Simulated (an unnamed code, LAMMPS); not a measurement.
# Glassy 72SiO2-6Al2O3-22SrO (mol %) (93 atoms): cheaper and dearer calculations compared, part 2 of 2

Aim: see how far forces, energy, pressure and gap of glassy 72SiO2-6Al2O3-22SrO (mol %) (93 atoms) move when the settings change, and what each change costs. A setting counts as converged where the r.m.s. difference of forces stays under 1 % of the r.m.s. force.

unnamed code; Kohn-Sham DFT, PBE, PAW (set soft_2), plane waves.

The cell: 23 Si, 4 Al, 7 Sr and 59 O. The quench rate of 10 K/ps is many orders above laboratory rates. The starting topology of bonds comes from the classical model. The Brillouin zone is sampled at Γ only, in a cell whose shortest periodic width is 11 Å.

So far, gap on the k-mesh (eV): step 10 (the reference in detail) 2.96.

## 11. Local order

These statistics describe the geometry on which the runs were made.

Density 2.83 g/cm³, 14.60 Å³ an atom.

g(r), total and by pair (bins of 0.2 Å):

| r (Å) | total | O-O | O-Si | O-Sr | O-Al | Si-Si | Si-Sr |
| --- | --- | --- | --- | --- | --- | --- | --- |
| 1.50 | 1.93 | 0.00 | 6.15 | 0.00 | 0.00 | 0.00 | 0.00 |
| 1.70 | 3.07 | 0.00 | 7.99 | 0.00 | 10.50 | 0.00 | 0.00 |
| 1.90 | 0.07 | 0.00 | 0.00 | 0.00 | 1.31 | 0.00 | 0.00 |
| 2.10 | 0.00 | 0.00 | 0.00 | 0.00 | 0.00 | 0.00 | 0.00 |
| 2.30 | 0.00 | 0.00 | 0.00 | 0.00 | 0.00 | 0.00 | 0.00 |
| 2.50 | 1.31 | 2.67 | 0.00 | 2.44 | 0.00 | 0.00 | 0.00 |
| 2.70 | 1.69 | 3.60 | 0.00 | 2.56 | 0.00 | 0.00 | 0.00 |
| 2.90 | 0.64 | 1.07 | 0.05 | 1.24 | 0.00 | 0.71 | 0.00 |
| 3.10 | 0.88 | 0.78 | 0.21 | 0.96 | 0.00 | 5.26 | 0.00 |
| 3.30 | 0.75 | 0.57 | 0.54 | 0.49 | 1.06 | 0.98 | 2.17 |
| 3.50 | 0.72 | 0.43 | 1.17 | 0.42 | 1.48 | 0.00 | 1.66 |
| 3.70 | 1.04 | 0.59 | 1.43 | 1.07 | 1.70 | 0.14 | 3.65 |
| 3.90 | 1.25 | 0.71 | 1.93 | 1.04 | 1.51 | 0.27 | 2.67 |
| 4.10 | 1.21 | 0.83 | 1.69 | 0.78 | 1.62 | 1.44 | 0.81 |
| 4.30 | 1.18 | 0.81 | 1.65 | 1.14 | 2.23 | 0.77 | 0.37 |
| 4.50 | 1.02 | 1.12 | 0.83 | 1.28 | 1.02 | 1.01 | 0.49 |
| 4.70 | 0.94 | 1.29 | 0.49 | 1.01 | 0.52 | 1.11 | 1.06 |
| 4.90 | 0.95 | 1.25 | 0.58 | 1.41 | 0.47 | 0.85 | 0.99 |
| 5.10 | 1.13 | 1.46 | 0.75 | 1.87 | 0.44 | 0.78 | 0.76 |
| 5.30 | 0.98 | 1.18 | 0.69 | 0.97 | 0.97 | 1.39 | 0.95 |

Bonds by pair of elements; cutoffs follow the first minimum of g(r), held within bounds set by covalent radii, and pairs that aren't listed don't count as bonded:

| pair A-B | cutoff (Å) | bonds | mean length (Å) | spread (Å) | shortest (Å) | B about A | A about B |
| --- | --- | --- | --- | --- | --- | --- | --- |
| O-Si | 2.12 | 92 | 1.61 | 0.042 | 1.53 | 1.56 | 4 |
| O-Sr | 3.05 | 35 | 2.69 | 0.161 | 2.45 | 0.593 | 5 |
| O-Al | 2.27 | 16 | 1.76 | 0.056 | 1.70 | 0.271 | 4 |

The cutoff for O-Sr falls short of the minimum of g(r), so counts run low and odd coordinations can be artefacts.

How many atoms have how many bonded neighbours:

| element | mean | 2 | 3 | 4 | 5 | 6 |
| --- | --- | --- | --- | --- | --- | --- |
| Al | 4 | 0 | 0 | 4 | 0 | 0 |
| O | 2.42 | 35 | 23 | 1 | 0 | 0 |
| Si | 4 | 0 | 0 | 23 | 0 | 0 |
| Sr | 5 | 0 | 1 | 1 | 2 | 3 |

Oxygen atoms by the number of network formers (Si, P, Ge, B, Al, As, Ga) bound to them:

| network formers bound to O | O atoms | per cent |
| --- | --- | --- |
| 0 | 0 | 0 |
| 1 | 11 | 18.6 |
| 2 | 47 | 79.7 |
| 3 | 1 | 1.7 |

Network units: each former by its oxygen neighbours and how many of them bridge to another former:

| former | O neighbours | bridging O | atoms |
| --- | --- | --- | --- |
| Si | 4 | 2 | 2 |
| Si | 4 | 3 | 7 |
| Si | 4 | 4 | 14 |
| Al | 4 | 4 | 4 |

Rings of the network by King's shortest-path rule, up to 12 atoms, one path for each pair of neighbours; H, halogens, alkali and alkaline-earth atoms are left out, and the last column divides by all other atoms, bonded or not:

| ring size (atoms) | rings | per network atom |
| --- | --- | --- |
| 8 | 5 | 0.058 |
| 10 | 5 | 0.058 |
| 12 | 10 | 0.116 |

For some of the pairs, g(r) has its first main peak near 2.6 Å (O-O), 1.6 Å (O-Si), 2.6 Å (O-Sr), 1.8 Å (O-Al) and 3.1 Å (Si-Si). 80 % of the oxygens bridge two formers (Si and Al) and 19 % are non-bridging; 2 % join three. The commonest Si unit has 4 oxygens, 4 of them shared with other formers (14 of 23 atoms). Rings of 12 atoms are the most common (50 % of those counted); sizes run from 8 to 12, where the search stops.

Local excerpt of 10 atoms (numbers count through the whole input) about O68, which bears the longest force; x, y, z are measured from there.

| atom | x | y | z | distance (Å) | bonds | Löwdin charge (e) | Fx | Fy | Fz (eV/Å) |
| --- | --- | --- | --- | --- | --- | --- | --- | --- | --- |
| O68 | 0.00 | 0.00 | 0.00 | 0.00 | 3 | -1.02 | 3.14 | -0.25 | -0.08 |
| Si3 | -1.53 | -0.03 | -0.16 | 1.53 | 4 | 1.70 | -1.95 | 0.11 | -0.56 |
| Sr29 | 2.18 | 1.01 | -0.53 | 2.46 | 5 | 1.81 | -0.13 | -0.09 | -0.05 |
| O53 | -2.07 | -1.38 | 0.60 | 2.56 | 3 | -0.83 | -0.21 | -0.83 | -0.17 |
| Sr32 | 0.44 | -2.55 | -0.49 | 2.63 | 6 | 1.81 | 0.27 | 0.38 | -1.01 |
| O84 | -2.28 | 1.20 | 0.55 | 2.64 | 2 | -0.83 | 0.22 | 0.25 | 1.72 |
| O59 | -2.06 | 0.06 | -1.68 | 2.66 | 2 | -0.81 | 0.30 | 0.11 | -0.51 |
| O38 | 2.46 | -1.36 | -1.48 | 3.18 | 3 | -1.04 | -1.31 | 1.11 | 2.16 |
| O67 | -0.06 | -2.09 | -2.95 | 3.62 | 2 | -0.98 | 1.58 | 0.55 | 1.52 |
| O62 | -0.30 | 3.38 | -1.64 | 3.77 | 2 | -0.87 | 1.69 | -0.31 | 0.38 |

The column of bonds counts only the pairs O-Si within 2.12 Å, O-Sr within 3.05 Å, O-Al within 2.27 Å; other neighbours, such as metal atoms beside each other in a compound, aren't counted, and periodic images can show an atom twice.

## 12. Summary of results

```yaml
free_energy_per_atom: -808.2909 eV/atom
pressure: 4.054 GPa
r_m_s_force_component: 0.8701 eV/Å
spacing_of_highest_filled_and_lowest_empty_level: 2.962 eV
wall_time_of_the_6_dft_runs: 2.1 min
```

What this shows: Tightening the reference moves its forces by 0.001 % with the preset high at the same cutoff, within the tolerance. No finished run tests a higher cutoff or a denser k-mesh on its own, so convergence there is open. Of the other numerical variants, cutoff 300 eV (2.6 %) and cutoff 200 eV (28 %) lie over 1 %. The change to functional r2SCAN (500 eV) moves the forces by 142 meV/Å r.m.s. (16 %).

Between filled and empty levels lie 2.96 eV (at Γ alone); a semilocal functional tends to put such gaps too low. In a disordered cell it changes from sample to sample, and tail or defect levels can set it. Forces differ by site in this geometry: O atoms with 3 neighbours bear 1.8 eV/Å on average, against 1.2 eV/Å for those with 2. 80 % of the oxygens bridge two formers (Si and Al) and 19 % are non-bridging; 2 % join three.

**Limits.** The geometry was minimised with a classical potential after classical dynamics and isn't relaxed at this level: its force components are 0.87 eV/Å r.m.s. The pressure of 4.1 GPa belongs to a cell and atoms that aren't relaxed at this level.

Wall times in the study that this comes from, which may hold more runs than are used here (Sr7Al4Si23O59, 93 atoms), on shared hosts:

| program | run | level | k-mesh | cutoff | hardware | runs | wall time |
| --- | --- | --- | --- | --- | --- | --- | --- |
| unnamed code | SCF and DOS | PBE | 1×1×1 | 420 eV | 4 threads of Arm Neoverse V2 | 3 | 18 to 22 s each |
| unnamed code | SCF and DOS (altered settings) | PBE | 1×1×1 | 200 eV | 4 threads of Arm Neoverse V2 | 1 | 9.1 s |
| unnamed code | SCF and DOS (altered settings) | PBE | 1×1×1 | 300 eV | 4 threads of Arm Neoverse V2 | 1 | 13 s |
| unnamed code | SCF and DOS | r2SCAN | 1×1×1 | 500 eV | 4 threads of Arm Neoverse V2 | 1 | 46 s |

[Logs are printed without paths, hosts, clocks, repeated set-up lines and the standing remarks that a program may print on its own settings, such as how far it seeks lower states.]

[Hosts, paths, dates, database ids (printed as entryN), source tags and the programs' standing remarks are cut or masked in the printed files.]
